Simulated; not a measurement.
# Cr wire along [100], 6 atoms a period: bands by functional and under strain, part 2 of 3

Aim: is the Cr wire along [100], 6 atoms a period a metal or a semiconductor?

DFT PBE, plane waves, PAW; relaxation of a wire's period (the session's first sound run).

So far. Step 2 (Relaxing the period): The cell's length comes to 2.779 Å with an absolute moment of 14.37 μB a cell.

In doubt: warnings of the run leave room for a lower electronic state (steps 3, 4, 5, 6), so energies may not be the lowest and differences between runs may mislead.

## 3. The perfect wire

This step: DFT PBE, plane waves, PAW; channels and complex bands of a perfect wire.

At the relaxed period the Bloch states of the perfect wire are found at each energy: those that move forward count the open channels, and those that decay describe how a disturbance dies away inside the wire itself. An energy step of 0.035 eV is under the 0.039 eV that the program asks for its thermal average at 300 K.

input.yaml

```yaml
crystal:
  lattice:
    - [11.075, 0.0, 0.0]
    - [0.0, 11.075, 0.0]
    - [0.0, 0.0, 2.7792875912]
  atoms:
    - { symbol: Cr, position: [0.431764829, 0.431764829, 0.0], spin: -1.41 }
    - { symbol: Cr, position: [0.452689085, 0.686863113, 0.0], spin: 2.2 }
    - { symbol: Cr, position: [0.686863113, 0.452689085, 0.0], spin: 2.2 }
    - { symbol: Cr, position: [0.313136887, 0.547310915, 0.5], spin: 2.2 }
    - { symbol: Cr, position: [0.547310915, 0.313136887, 0.5], spin: 2.2 }
    - { symbol: Cr, position: [0.568235171, 0.568235171, 0.5], spin: -1.41 }
magnetization:
  spin_polarized: true
kpoints:
  mp_grid: { grid: [1, 1, 29] }
  band_path: { path: ["Γ", Z], npoints: 50 }
scf:
  occupations: { method: fermi_dirac, width: 0.05 }
hamiltonian:
  xc: pbe
output:
  transmission:
    e_range: [-2, 2]
    de: 0.035
    kmesh: [1, 1]
    reduced_basis: true
    leads: [[0, 0]]
  dos: { e_range: [-5, 4] }
  write_potential: true
  write_density: true
  volumetric_format: npy
  elf: true
```

On the command line:

```
> dft run input.yaml --threads 4 --pin off --max-ram 16384MiB --backend cpu --events-out ev --progress --plain --runs-dir out
```

Numbers of over 12 decimals in the logs are rounded to 6 here.

The log of the run:

```text
[...]
Crystal: 6 atoms, lattice volume = 340.895 Å³
Basis set: ecut = 420 eV, 6701 PW (Γ)
Bands: 58, of which v1, the nominal top of the filled ones, is band 42 counted from 1 (41 counted from 0)
Symmetry: 8 space group operations
[...]
k-points: 15 of 29
[...]
Starting moments: Σ|m| = 11.62 μB on 6 of 6 sites
[...]
SCF iter   1: F=—  HF=-20267.046484 eV  |F-HF|=—  |Δ(HF+E_count)|=         —  Δρ=5.44e-2 (↑5.44e-2 ↓4.16e-2)  dr2=3.32e1  dr2_m=1.97e0  M=4.580 μB ∫|m|=7.067 μB  β_m=0.30  ethr=3.10e-3  ⟨swp⟩=8.9  Hψ=8314  notcnv=0
[...]
SCF iter  13: F=-20255.989636 eV  HF=-20255.989636 eV  |F-HF|=1.33e-9  |Δ(HF+E_count)|=   7.99e-9  Δρ=7.67e-7 (↑5.34e-7 ↓7.67e-7)  dr2=7.02e-9  dr2_m=8.97e-10  M=7.899 μB ∫|m|=14.369 μB  ethr=5.37e-11  ⟨swp⟩=7.8  Hψ=6496  notcnv=0
SCF 1 converged in 13 iterations: F = -20255.989636 eV  dr2 = 7.02e-9
[...]
transmission: 8 of 48 steps passed
transmission: 12 of 48 steps passed
[...]
transmission: 48 of 48 steps passed
WARN: The output density's exchange-correlation potential varies sharply where the density is thin. Do not read a vacuum level from v_tot or v_xc, or from such a field of the output density. On a cell that repeats whose density bears no net charge and no dipole along the vacuum's axis use v_es (v_loc + v_h of the components); under efield.dipole_correction with no amplitude use v_es + v_field, which holds any externa [...]
NSCF: frozen V_eff on 51 k-points
SCF converged after 13 iterations
Magnetization: 7.8989 μB (45.9494 up, 38.0506 down)
Absolute magnetization: 14.3688 μB (∫|ρ↑−ρ↓|, with the PAW one-centre terms)
[...]
Per-site moments (μB) at R_I (Å): [(-1.414383, 0.949176), (2.203519, 0.949176), (2.203519, 0.949176), (2.203519, 0.949176), (2.203519, 0.949176), (-1.414383, 0.949176)]
Free energy (F): -20255.989636 eV
[...]
Internal energy: -20255.941746 eV  (E = F + TS)
E sigma→0 (E₀):  -20255.965691 eV
Entropy (-TS):   -0.047890 eV (-7.982 meV/atom)
Fermi energy:    0.980160 eV
[...]
--- Band table (eV; the first three rows and the last of 30) ---
  k-point 0 ↑: bands = [... 38 lower, -0.1172, -0.0121, 0.1382, 0.1857, 0.3518, 0.3873, 0.3909, 0.5681, ... 12 higher]
  k-point 1 ↑: bands = [... 38 lower, -0.1156, -0.1054, 0.1297, 0.2494, 0.3561, 0.4044, 0.4474, 0.4686, ... 12 higher]
  k-point 2 ↑: bands = [... 38 lower, -0.2182, -0.1124, 0.1570, 0.2889, 0.2947, 0.3176, 0.4977, 0.6076, ... 12 higher]
  k-point 14 ↓: bands = [... 38 lower, 1.4318, 1.4385, 1.5245, 1.5998, 2.2112, 2.2910, 2.6209, 2.6444, ... 12 higher]
--- Transmission ---
  basis      : 1085 plane waves across, 4 finite elements along
  points     : 1, standing for a mesh of 1 x 1
  filling    : by the input's occupations and mesh, since the crystals that have channels conduct as metals do. If one of these is a semiconductor, that mesh has misplaced its level
  energies   : 115 from -2.000000 to 1.990000 eV about the Fermi level, 0.035000 eV apart; the leads are filled to 0.000000 eV, and channels, transmission and decay are at -0.005000 eV
  crystal 0  : Cr6, at the sites [0, 0], period 2.7793 Å: whole cells are its period
    offset         : up to 0.0000 Å between an atom of the period and one for which it stands
    filled         : 0.1 meV under the level at which it is neutral
    channels       : 5.000000e0 up, 4.000000e0 down
    conductance    : 2.8990e14 S/m² at 300 K; may be off by some 0.0 % by where its bands' edges are placed, 0.0 % from the distance to neutral
```

Wall time 26 min (4 threads of Arm Neoverse N1, shared host); peak memory 3.3 GiB.

Numbers from this step:

| Item | Value |
| --- | --- |
| channels at the energy nearest the Fermi level, spin up | 5 |
| channels at the energy nearest the Fermi level, spin down | 4 |
| conductance of the lead as this run defines it | 4.589 G₀ |
| band gap | 0 eV |

Open channels of the lead against energy, zero at the Fermi level:

| energy (eV) | spin up | spin down |
| --- | --- | --- |
| -2.000 | 7 | 4 |
| -1.895 | 7 | 4 |
| -1.790 | 9 | 5 |
| -1.685 | 9 | 6 |
| -1.615 | 9 | 6 |
| -1.510 | 5 | 5 |
| -1.405 | 6 | 7 |
| -1.300 | 5 | 7 |
| -1.195 | 10 | 5 |
| -1.090 | 9 | 1 |
| -0.985 | 8 | 4 |
| -0.915 | 8 | 5 |
| -0.810 | 11 | 4 |
| -0.705 | 6 | 6 |
| -0.600 | 5 | 6 |
| -0.495 | 7 | 2 |
| -0.390 | 6 | 2 |
| -0.285 | 7 | 2 |
| -0.215 | 7 | 2 |
| -0.110 | 5 | 4 |
| -0.005 | 5 | 4 |
| 0.100 | 7 | 4 |
| 0.205 | 6 | 6 |
| 0.310 | 6 | 5 |
| 0.415 | 6 | 7 |
| 0.485 | 4 | 7 |
| 0.590 | 4 | 6 |
| 0.695 | 6 | 7 |
| 0.800 | 7 | 3 |
| 0.905 | 10 | 3 |
| 1.010 | 10 | 5 |
| 1.115 | 10 | 4 |
| 1.185 | 6 | 5 |
| 1.290 | 6 | 10 |
| 1.395 | 7 | 11 |
| 1.500 | 7 | 10 |
| 1.605 | 9 | 9 |
| 1.710 | 6 | 9 |
| 1.815 | 6 | 10 |
| 1.885 | 6 | 9 |

Spin up; the slowest values at each energy, most degenerate partners merged, listed up to 1.5 1/Å. Im kz of the slowest decaying states against energy, zero at the Fermi level:

| energy (eV) | decay 1 (Å⁻¹) | decay 2 (Å⁻¹) | decay 3 (Å⁻¹) | decay 4 (Å⁻¹) |
| --- | --- | --- | --- | --- |
| -2.000 | 0.0546 | 0.0768 | 0.129 | 0.136 |
| -1.790 | 0.145 | 0.145 | 0.244 | 0.244 |
| -1.615 | 0.134 | 0.197 | 0.226 | 0.279 |
| -1.405 | 0.0358 | 0.172 | 0.184 | 0.197 |
| -1.195 | 0.0764 | 0.207 | 0.210 | 0.222 |
| -0.985 | 0.0192 | 0.0975 | 0.141 | 0.185 |
| -0.810 | 0.0202 | 0.133 | 0.185 | 0.274 |
| -0.600 | 0.0269 | 0.0279 | 0.103 | 0.139 |
| -0.390 | 0.0243 | 0.0778 | 0.147 | 0.221 |
| -0.215 | 0.131 | 0.245 | 0.266 | 0.320 |
| -0.005 | 0.0543 | 0.237 | 0.251 | 0.299 |
| 0.205 | 0.0779 | 0.243 | 0.278 | 0.312 |
| 0.415 | 0.105 | 0.221 | 0.229 | 0.258 |
| 0.590 | 0.0649 | 0.180 | 0.188 | 0.232 |
| 0.800 | 0.115 | 0.162 | 0.193 | 0.276 |
| 1.010 | 0.221 | 0.264 | 0.413 | 0.468 |
| 1.185 | 0.00537 | 0.131 | 0.188 | 0.245 |
| 1.395 | 0.155 | 0.173 | 0.194 | 0.291 |
| 1.605 | 0.00534 | 0.171 | 0.224 | 0.415 |
| 1.815 | 0.126 | 0.260 | 0.303 | 0.422 |

Spin down; the slowest values at each energy, most degenerate partners merged, listed up to 1.5 1/Å. The Im kz of the slowest decaying states by energy, zero at the Fermi level:

| energy (eV) | decay 1 (Å⁻¹) | decay 2 (Å⁻¹) | decay 3 (Å⁻¹) | decay 4 (Å⁻¹) |
| --- | --- | --- | --- | --- |
| -2.0000 | 0.188 | 0.234 | 0.306 | 0.388 |
| -1.7550 | 0.0379 | 0.110 | 0.147 | 0.370 |
| -1.5100 | 0.0757 | 0.273 | 0.298 | 0.360 |
| -1.2650 | 0.310 | 0.326 | 0.339 | 0.407 |
| -0.9850 | 0.0403 | 0.185 | 0.255 | 0.296 |
| -0.7400 | 0.0989 | 0.301 | 0.303 | 0.316 |
| -0.4950 | 0.127 | 0.186 | 0.221 | 0.309 |
| -0.2500 | 0.147 | 0.251 | 0.265 | 0.276 |
| -0.0050 | 0.154 | 0.231 | 0.234 | 0.289 |
| 0.2400 | 0.106 | 0.155 | 0.265 | 0.360 |
| 0.4850 | 0.107 | 0.185 | 0.382 | 0.386 |
| 0.7650 | 0.0706 | 0.0787 | 0.121 | 0.188 |
| 1.0100 | 0.0726 | 0.163 | 0.178 | 0.229 |
| 1.2550 | 0.0524 | 0.124 | 0.125 | 0.162 |
| 1.5000 | 0.0810 | 0.100 | 0.103 | 0.130 |
| 1.7450 | 0.147 | 0.255 | 0.267 | 0.282 |

Spin density in the ca plane at fractional y = 0.313, with atoms of Cr within 0.2 Å of it.

Values in e/Å³, 24 rows by 14 columns, each cell a mean:
```
0.0 0.0 0.0 0.0 0.0 0.0 0.0 0.0 0.0 0.0 0.0 0.0 0.0 0.0
0.0 0.0 0.0 0.0 0.0 0.0 0.0 0.0 0.0 0.0 0.0 0.0 0.0 0.0
0.0 0.0 0.0 0.0 0.0 0.0 0.0 0.0 0.0 0.0 0.0 0.0 0.0 0.0
0.0 0.0 0.0 0.0 0.0 0.0 0.0 0.0 0.0 0.0 0.0 0.0 0.0 0.0
0.0 0.0 0.0 0.0 0.0 0.0 0.0 0.0 0.0 0.0 0.0 0.0 0.0 0.0
0.0 0.0 0.0 0.0 0.0 0.0 0.0 0.0 0.0 0.0 0.0 0.0 0.0 0.0
0.0 0.0 0.0 0.0 0.0 0.0 0.0 0.0 0.0 0.0 0.0 0.0 0.0 0.0
0.0 0.0 0.0 0.0 0.0 0.0 0.0 0.0 0.0 0.0 0.0 0.0 0.0 0.0
0.0 0.0 0.0 0.0 0.1 0.1 0.1 0.1 0.1 0.1 0.1 0.0 0.0 0.0
0.0 0.0 0.0 0.1 0.2 0.5 0.9 1.1 0.9 0.5 0.2 0.1 0.0 0.0
0.0 0.0 0.1 0.2 0.5 1.3 2.5 3.1 2.5 1.3 0.5 0.2 0.1 0.0
0.0 0.0 0.1 0.1 0.3 0.8 1.4 1.7 1.4 0.8 0.3 0.1 0.1 0.0
0.0 0.0 0.0 0.1 0.1 0.1 0.2 0.2 0.2 0.1 0.1 0.1 0.0 0.0
0.0 0.0 0.0 0.0 0.0 0.0 0.0 0.0 0.0 0.0 0.0 0.0 0.0 0.0
0.0 0.0 0.0 0.0 0.0 0.0 0.0 0.0 0.0 0.0 0.0 0.0 0.0 0.0
0.0 0.0 0.0 0.0 0.0 0.0 0.0 0.0 0.0 0.0 0.0 0.0 0.0 0.0
0.0 0.0 0.0 0.0 0.0 0.0 0.0 0.0 0.0 0.0 0.0 0.0 0.0 0.0
0.0 0.0 0.0 0.0 0.0 0.0 0.0 0.0 0.0 0.0 0.0 0.0 0.0 0.0
0.0 0.0 0.0 0.0 0.0 0.0 0.0 0.0 0.0 0.0 0.0 0.0 0.0 0.0
0.0 0.0 0.0 0.0 0.0 0.0 0.0 0.0 0.0 0.0 0.0 0.0 0.0 0.0
0.0 0.0 0.0 0.0 0.0 0.0 0.0 0.0 0.0 0.0 0.0 0.0 0.0 0.0
0.0 0.0 0.0 0.0 0.0 0.0 0.0 0.0 0.0 0.0 0.0 0.0 0.0 0.0
0.0 0.0 0.0 0.0 0.0 0.0 0.0 0.0 0.0 0.0 0.0 0.0 0.0 0.0
0.0 0.0 0.0 0.0 0.0 0.0 0.0 0.0 0.0 0.0 0.0 0.0 0.0 0.0
```
Columns run along c (2.8 Å), rows up along a (11.1 Å). Atoms in or near the plane, at fractional coordinates: Cr at (0.50, 0.55).

Electrostatic potential energy in the ca plane at fractional y = 0.313, with atoms of Cr within 0.2 Å of it. With pseudopotentials it is smooth inside the atoms' cores, unlike the true potential.

Ten even steps from '0' (-37 eV) to '9' (6 eV), each cell a mean:
```
99999999999999
99999999999999
99999999999999
99999999999999
99999999999999
99999999999999
99999999999999
99999999999999
99988766678899
98863100013688
88730000000378
88752000002578
88887654567888
88999988899998
99999999999999
99999999999999
99999999999999
99999999999999
99999999999999
99999999999999
99999999999999
99999999999999
99999999999999
99999999999999
```
Columns run along c (2.8 Å; values clipped at the 3rd and 97th percentile), rows up along a (11.1 Å). Atoms in or near the plane, at fractional coordinates: Cr at (0.50, 0.55).

ELF of down spins in the ca plane at fractional y = 0.313, with atoms of Cr within 0.2 Å of it. It is the smooth field of the valence electrons, not physical close to the nuclei.

Ten even steps from '0' (0.00) to '9' (0.95), each cell a mean:
```
00000000000000
00000000000000
00000000000000
00000011100000
00001222221000
00112344432110
22234555554322
55544433344455
77532111112357
65213677763125
43126999996213
53114789874113
44321122211234
33344333334433
22334455544332
22233444443322
22222333332222
22222222222222
11111111111111
00000000000000
00000000000000
00000000000000
00000000000000
00000000000000
```
Columns run along c (2.8 Å), rows up along a (11.1 Å). Atoms in or near the plane, at fractional coordinates: Cr at (0.50, 0.55).

By hand: the program gives 2.8990 × 10^14 S/m² over the cell's cross-section of 122.66 Å² = 1.227 × 10^-18 m², so one cell conducts 3.556 × 10^-4 S. Divided by G0 = 2e²/h = 7.748 × 10^-5 S this is 4.59 G0, a resistance of 2.81 kΩ.

At the computed energy nearest the Fermi level there are 5 spin-up and 4 spin-down channels, and the thermal average gives 4.59 G₀.

## 4. Another level of theory, level LDA, cutoff 420 eV

This step: DFT LDA, plane waves, PAW; bands of a perfect wire at the PBE geometry.

The atoms stay at the PBE geometry and the functional changes. At fixed atoms LDA and the gradient-corrected functionals usually give like bands; this run checks that. Against the first PBE run of this kind, the mesh along the wire has 22 points against 29.

input.yaml, the sections that differ from step 3:

```yaml
kpoints:
  mp_grid: { grid: [1, 1, 22] }
  band_path: { path: ["Γ", Z], npoints: 50 }
hamiltonian:
  xc: lda
# crystal, magnetization, scf: as in step 3
# output: removed
```

The log of the run:

```text
[...]
Crystal: 6 atoms, lattice volume = 340.895 Å³
Basis set: ecut = 420 eV, 6701 PW (Γ)
Bands: 58, of which v1, the nominal top of the filled ones, is band 42 counted from 1 (41 counted from 0)
Symmetry: 8 space group operations
[...]
k-points: 12 of 22
[...]
Starting moments: Σ|m| = 11.62 μB on 6 of 6 sites
[...]
SCF iter   1: F=—  HF=-19939.371109 eV  |F-HF|=—  |Δ(HF+E_count)|=         —  Δρ=7.12e-2 (↑7.12e-2 ↓4.79e-2)  dr2=3.67e1  dr2_m=5.25e0  M=3.061 μB ∫|m|=4.561 μB  β_m=0.30  ethr=3.10e-3  ⟨swp⟩=9.4  Hψ=6799  notcnv=0
[...]
SCF iter  12: F=-19925.520263 eV  HF=-19925.520263 eV  |F-HF|=6.86e-9  |Δ(HF+E_count)|=   4.61e-8  Δρ=9.46e-7 (↑9.46e-7 ↓6.59e-7)  dr2=1.04e-8  dr2_m=5.18e-10  M=7.598 μB ∫|m|=12.480 μB  ethr=5.92e-11  ⟨swp⟩=7.6  Hψ=5934  notcnv=0
SCF 1 converged in 12 iterations: F = -19925.520263 eV  dr2 = 1.04e-8
[...]
SCF converged after 12 iterations
Magnetization: 7.5978 μB (45.7989 up, 38.2011 down)
Absolute magnetization: 12.4802 μB (∫|ρ↑−ρ↓|, with the PAW one-centre terms)
[...]
Per-site moments (μB) at R_I (Å): [(-1.082621, 0.949176), (1.975547, 0.949176), (1.975547, 0.949176), (1.975547, 0.949176), (1.975547, 0.949176), (-1.082621, 0.949176)]
Free energy (F): -19925.520263 eV
[...]
Internal energy: -19925.461985 eV  (E = F + TS)
E sigma→0 (E₀):  -19925.491124 eV
Entropy (-TS):   -0.058278 eV (-9.713 meV/atom)
Fermi energy:    0.703667 eV
[...]
--- Band table (eV; the first three rows and the last of 24) ---
  k-point 0 ↑: bands = [... 38 lower, -0.2923, -0.2813, -0.0746, -0.0129, 0.1838, 0.2354, 0.2878, 0.3327, ... 12 higher]
  k-point 1 ↑: bands = [... 38 lower, -0.4142, -0.2889, -0.0566, 0.0662, 0.1908, 0.2536, 0.2894, 0.3100, ... 12 higher]
  k-point 2 ↑: bands = [... 38 lower, -0.3244, -0.2691, -0.0157, 0.0761, 0.0809, 0.1360, 0.4005, 0.5194, ... 12 higher]
  k-point 11 ↓: bands = [... 38 lower, 1.1835, 1.1835, 1.1968, 1.1968, 1.9088, 1.9088, 2.1235, 2.1235, ... 12 higher]
```

It took 46 s on 4 threads; peak memory 1.2 GiB; 3 min of CPU time.

This step gave:

| Quantity | Value |
| --- | --- |
| energy at zero smearing | -19925.4911 eV |
| total moment | 7.598 μB |
| absolute moment | 12.48 μB |

Site moment by atom:

| atom | site moment (μB) |
| --- | --- |
| Cr1 | -1.08 |
| Cr2 | 1.98 |
| Cr3 | 1.98 |
| Cr4 | 1.98 |
| Cr5 | 1.98 |
| Cr6 | -1.08 |

Bands cross the Fermi level, as under PBE at the relaxed period, with an absolute moment of 12.48 μB a cell.

## 5. Levels at the same atoms, level PBEsol, cutoff 420 eV

This step: DFT PBEsol, plane waves, PAW; bands of a perfect wire at the PBE geometry.

The atoms stay at the PBE geometry and the functional changes. At fixed atoms LDA and the gradient-corrected functionals usually give like bands; this run checks that. Against the first PBE run of this kind, the mesh along the wire has 22 points against 29.

Changes to input.yaml since step 4:

```diff
@@ -20,2 +20,2 @@
 hamiltonian:
-  xc: lda
+  xc: pbesol
```

The log of the run:

```text
[...]
Crystal: 6 atoms, lattice volume = 340.895 Å³
Basis set: ecut = 420 eV, 6701 PW (Γ)
Bands: 58, of which v1, the nominal top of the filled ones, is band 42 counted from 1 (41 counted from 0)
Symmetry: 8 space group operations
[...]
k-points: 12 of 22
[...]
Starting moments: Σ|m| = 11.62 μB on 6 of 6 sites
[...]
k-point 0 ↑: bands = [... 38 lower, -0.1925, -0.1022, 0.0494, 0.0967, 0.2744, 0.3211, 0.3427, 0.4636, ... 12 higher]
  k-point 1 ↑: bands = [... 38 lower, -0.2500, -0.1896, 0.0577, 0.1810, 0.2798, 0.3483, 0.3610, 0.4148, ... 12 higher]
  k-point 2 ↑: bands = [... 38 lower, -0.2175, -0.1736, 0.1012, 0.1546, 0.1712, 0.2326, 0.4972, 0.6480, ... 12 higher]
  k-point 11 ↓: bands = [... 38 lower, 1.3963, 1.3963, 1.4401, 1.4401, 2.1785, 2.1785, 2.5406, 2.5406, ... 12 higher]
[key lines of the parts left out:]
SCF converged after 13 iterations
Magnetization: 7.9103 μB (45.9552 up, 38.0448 down)
Free energy (F): -20083.371193 eV
Fermi energy:    0.892391 eV
```

Wall time 48 s (4 threads); peak memory 1.2 GiB; 3.1 min of CPU time.

Bands cross the Fermi level, as under PBE at the relaxed period, with an absolute moment of 14.03 μB a cell.

## 6. Another level of theory, level r2SCAN, cutoff 500 eV

This step: DFT r2SCAN, plane waves, PAW; bands of a perfect wire at the PBE geometry.

The atoms stay at the PBE geometry and the functional changes. r2SCAN also reads the kinetic-energy density; it often gives larger moments and wider gaps than PBE, at a higher cost. Against the first PBE run of this kind, the cutoff is 500 eV against 420 and the mesh along the wire has 22 points against 29.

Changes to input.yaml since step 5:

```diff
@@ -20,2 +20,2 @@
 hamiltonian:
-  xc: pbesol
+  xc: r2scan
```

The log of the run:

```text
[...]
Crystal: 6 atoms, lattice volume = 340.895 Å³
Basis set: ecut = 500 eV, 8611 PW (Γ), exchange–correlation on 324×324×96 points (64 copies of the dense FFT grid, shifted against one another)
Bands: 58, of which v1, the nominal top of the filled ones, is band 42 counted from 1 (41 counted from 0)
Symmetry: 8 space group operations
[...]
k-points: 12 of 22
[...]
k-point 0 ↑: bands = [... 38 lower, -0.5927, -0.3846, -0.2827, -0.2446, -0.1283, 0.0192, 0.0686, 0.0805, ... 12 higher]
  k-point 1 ↑: bands = [... 38 lower, -0.6364, -0.5339, -0.2423, -0.2378, -0.1295, -0.0657, 0.0994, 0.2223, ... 12 higher]
  k-point 2 ↑: bands = [... 38 lower, -0.6371, -0.5382, -0.2791, -0.2524, -0.1932, -0.1123, 0.2753, 0.4941, ... 12 higher]
  k-point 11 ↓: bands = [... 38 lower, 1.7141, 1.7141, 1.7387, 1.7387, 2.8228, 2.8228, 3.4581, 3.4581, ... 12 higher]
[key lines of the parts left out:]
SCF converged after 19 iterations
Magnetization: 9.0787 μB (46.5393 up, 37.4607 down)
Free energy (F): -20285.775135 eV
Fermi energy:    0.977717 eV
```

Run time: 2.2 min. Hardware: 4 threads; peak memory 2 GiB; 8.4 min of CPU time.

Bands cross the Fermi level, as under PBE at the relaxed period, with an absolute moment of 19.92 μB a cell.

## 7. Levels at the same atoms, level PBE, no spin, cutoff 420 eV

This step: DFT PBE, plane waves, PAW; bands of a perfect wire at the PBE geometry.

The same atoms without spin show what the magnetic order does to the bands. Against the first PBE run of this kind, the mesh along the wire has 22 points against 29.

input.yaml, the sections that differ from step 6:

```yaml
crystal:
  lattice:
    - [11.075, 0.0, 0.0]
    - [0.0, 11.075, 0.0]
    - [0.0, 0.0, 2.7792875912]
  atoms:
    - { symbol: Cr, position: [0.431764829, 0.431764829, 0.0] }
    - { symbol: Cr, position: [0.452689085, 0.686863113, 0.0] }
    - { symbol: Cr, position: [0.686863113, 0.452689085, 0.0] }
    - { symbol: Cr, position: [0.313136887, 0.547310915, 0.5] }
    - { symbol: Cr, position: [0.547310915, 0.313136887, 0.5] }
    - { symbol: Cr, position: [0.568235171, 0.568235171, 0.5] }
hamiltonian:
  xc: pbe
# kpoints, scf: as in step 6
# magnetization: removed
```

The log of the run:

```text
[...]
Crystal: 6 atoms, lattice volume = 340.895 Å³
Basis set: ecut = 420 eV, 6701 PW (Γ)
Bands: 51, of which v1, the nominal top of the filled ones, is band 42 counted from 1 (41 counted from 0)
Symmetry: 8 space group operations
[...]
k-points: 12 of 22
[...]
--- Band table (eV; the first three rows and the last of 12) ---
  k-point 0: bands = [... 38 lower, 0.3138, 0.7546, 0.8774, 0.9476, 1.0740, 1.0973, 1.2029, 1.3665, ... 5 higher]
  k-point 1: bands = [... 38 lower, 0.3965, 0.7569, 0.8737, 0.9725, 1.0372, 1.0980, 1.2632, 1.3100, ... 5 higher]
  k-point 2: bands = [... 38 lower, 0.5834, 0.7546, 0.8620, 0.9239, 0.9775, 1.0563, 1.2491, 1.3166, ... 5 higher]
  k-point 11: bands = [... 38 lower, 0.8742, 0.8742, 1.0079, 1.0079, 1.3391, 1.3391, 1.8199, 1.8199, ... 5 higher]
[key lines of the parts left out:]
SCF converged after 10 iterations
Free energy (F): -20254.880319 eV
Fermi energy:    0.945710 eV
```

Elapsed: 18 s, on 4 threads; peak memory 0.86 GiB; 72 s of CPU time.

Electronic bands along the path, in eV, zero at the Fermi level:

| point | band 39 | band 40 | band 41 | band 42 | band 43 | band 44 | band 45 | band 46 |
| --- | --- | --- | --- | --- | --- | --- | --- | --- |
| Γ | -0.63 | -0.19 | -0.07 | 0.00 | 0.13 | 0.15 | 0.26 | 0.42 |
| halfway | -0.63 | -0.42 | -0.40 | -0.23 | -0.15 | 0.15 | 0.44 | 0.58 |
| Z | -0.07 | -0.07 | 0.06 | 0.06 | 0.39 | 0.39 | 0.87 | 0.87 |

Bands cross the Fermi level, as under PBE at the relaxed period.

(Part 2 of 3 ends here.)

[Logs are printed without paths, hosts, clocks, repeated set-up lines and the standing remarks that a program may print on its own settings, such as how far it seeks lower states.]

[Hosts, paths, dates, database ids (printed as entryN), source tags and the programs' standing remarks are cut or masked in the printed files.]
